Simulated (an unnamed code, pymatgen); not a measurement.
# Powder pattern of RbBiCl6

Space group Fm-3m (no. 225), a = 11.5786 Å.

| site | atom | x | y | z |
| --- | --- | --- | --- | --- |
| 4a | Bi | 0 | 0 | 0 |
| 4b | Rb | 1/2 | 0 | 0 |
| 24e | Cl | 0.7849 | 0 | 0 |

The structure is made up (other elements in a known structure type) and was relaxed with DFT (r2SCAN) in that symmetry; it need not be stable.

Give the powder pattern for Mo Kα (mean) X-rays, λ = 0.71073 Å, 2θ from 2° to 35° (lines of intensity 2 or more; no thermal factor).

| 2θ (°) | d (Å) | I | hkl |
| --- | --- | --- | --- |
| 6.094 | 6.6849 | 35.4 | 111 |
| 7.038 | 5.7893 | 100.0 | 200 |
| 9.960 | 4.0936 | 33.6 | 220 |
| 11.685 | 3.4911 | 9.5 | 311 |
| 12.206 | 3.3424 | 2.1 | 222 |
| 14.104 | 2.8946 | 32.7 | 400 |
| 15.778 | 2.5890 | 49.9 | 420 |
| 17.295 | 2.3635 | 14.8 | 422 |
| 18.353 | 2.2283 | 12.8 | 511, 333 |
| 19.996 | 2.0468 | 22.4 | 440 |
| 20.923 | 1.9571 | 9.7 | 531 |
| 21.223 | 1.9298 | 27.4 | 442, 600 |
| 22.386 | 1.8307 | 13.2 | 620 |
| 23.493 | 1.7455 | 3.7 | 622 |
| 24.554 | 1.6712 | 7.4 | 444 |
| 25.322 | 1.6213 | 8.3 | 551, 711 |
| 25.573 | 1.6057 | 16.5 | 640 |
| 26.556 | 1.5473 | 13.8 | 642 |
| 27.271 | 1.5074 | 4.0 | 553, 731 |
| 28.427 | 1.4473 | 3.5 | 800 |
| 29.321 | 1.4041 | 16.0 | 644, 820 |
| 30.191 | 1.3645 | 5.7 | 660, 822 |
| 30.829 | 1.3370 | 4.2 | 751, 555 |
| 31.039 | 1.3282 | 2.7 | 662 |
| 31.866 | 1.2945 | 8.7 | 840 |
| 32.474 | 1.2709 | 3.2 | 911, 753 |
| 32.675 | 1.2633 | 7.8 | 842 |
| 33.466 | 1.2343 | 4.6 | 664 |
| 34.049 | 1.2138 | 2.5 | 931 |

The strongest lines are 200 at 7.04°, 420 at 15.78° and 111 at 6.09°. Calculated with pymatgen: kinematic powder X-ray diffraction, neutral independent atoms without anomalous dispersion, Lorentz-polarisation factor of an unpolarised beam without monochromator.

Intensity goes as |F|² × multiplicity × Lorentz-polarisation factor, with F = Σ f exp(−B s²) × Σ exp 2πi(hx + ky + lz) over the elements, s = sin θ/λ (f in electrons):

| hkl | s (Å⁻¹) | Bi: f·T × phase sum | Rb: f·T × phase sum | Cl: f·T × phase sum | abs F | m | LP | I |
| --- | --- | --- | --- | --- | --- | --- | --- | --- |
| 200 | 0.086 | 79.44 × (4.00) | 34.49 × (4.00) | 15.64 × (8.76) | 592.7 | 6 | 527.9 | 100.0 |
| 531 | 0.255 | 65.77 × (4.00) | 26.86 × (-4.00) | 10.50 × (3.97) | 197.3 | 48 | 57.8 | 9.7 |
| 222 | 0.150 | 74.41 × (4.00) | 31.72 × (4.00) | 13.61 × (-21.73) | 128.8 | 8 | 174.0 | 2.1 |

For 200, |F| is 71 % of what all atoms in phase would give; for 222 it is 17 %.

Predict the lines for neutrons of λ = 2.41 Å, 5° to 120° (lines of intensity 0.1 or more), with isotropic B of 0.32 Å² (Bi), 0.49 Å² (Rb) and 0.5 Å² (Cl).

| 2θ (°) | d (Å) | I | hkl |
| --- | --- | --- | --- |
| 20.769 | 6.6849 | 25.7 | 111 |
| 24.027 | 5.7893 | 100.0 | 200 |
| 40.384 | 3.4911 | 0.4 | 311 |
| 42.264 | 3.3424 | 45.3 | 222 |
| 49.201 | 2.8946 | 86.1 | 400 |
| 53.955 | 2.6563 | 21.2 | 331 |
| 55.475 | 2.5890 | 56.7 | 420 |
| 61.307 | 2.3635 | 2.5 | 422 |
| 65.472 | 2.2283 | 54.2 | 511, 333 |
| 72.132 | 2.0468 | 75.6 | 440 |
| 76.005 | 1.9571 | 9.7 | 531 |
| 77.281 | 1.9298 | 44.2 | 600, 442 |
| 82.326 | 1.8307 | 5.9 | 620 |
| 86.070 | 1.7657 | 0.8 | 533 |
| 87.313 | 1.7455 | 19.2 | 622 |
| 92.279 | 1.6712 | 29.8 | 444 |
| 96.013 | 1.6213 | 52.4 | 551, 711 |
| 97.262 | 1.6057 | 55.7 | 640 |
| 102.302 | 1.5473 | 2.1 | 642 |
| 106.143 | 1.5074 | 54.5 | 731, 553 |
| 112.728 | 1.4473 | 18.9 | 800 |
| 116.829 | 1.4145 | 49.6 | 733 |
| 118.229 | 1.4041 | 43.4 | 644, 820 |

The strongest lines are 200 at 24.03°, 400 at 49.20° and 440 at 72.13°. Calculated with pymatgen: kinematic powder neutron diffraction, constant wavelength, bound coherent scattering lengths of natural elements, Lorentz factor 1/(sin² θ cos θ), nuclear scattering alone.

Scattering powers: Bi Z = 83, b = 8.532 fm, Rb Z = 37, b = 7.09 fm and Cl Z = 17, b = 9.577 fm.

Among the lines of one family that both lists hold, without thermal factors and against the in-phase sum, |F| of 222 gains most on going from X-rays to neutrons (I = 2.1 with X-rays, 45.3 with neutrons) and that of 642 loses most (13.8 and 2.1); the two scales and wavelengths differ, so compare d, not 2θ.

Run times and hardware (RbBiCl6), all on 4 threads of Arm Neoverse V2, shared host:

| program | run | level | atoms | k-mesh | cutoff | wall time |
| --- | --- | --- | --- | --- | --- | --- |
| pymatgen | X-ray powder pattern | – | – | – | – | 1.5 s |
| pymatgen | neutron powder pattern | – | – | – | – | 1.8 s |
| unnamed code | cell relaxation | r2SCAN | 8 | 5×5×5 | 500 eV | 27 s |

[A formula made up here can match a known compound.]
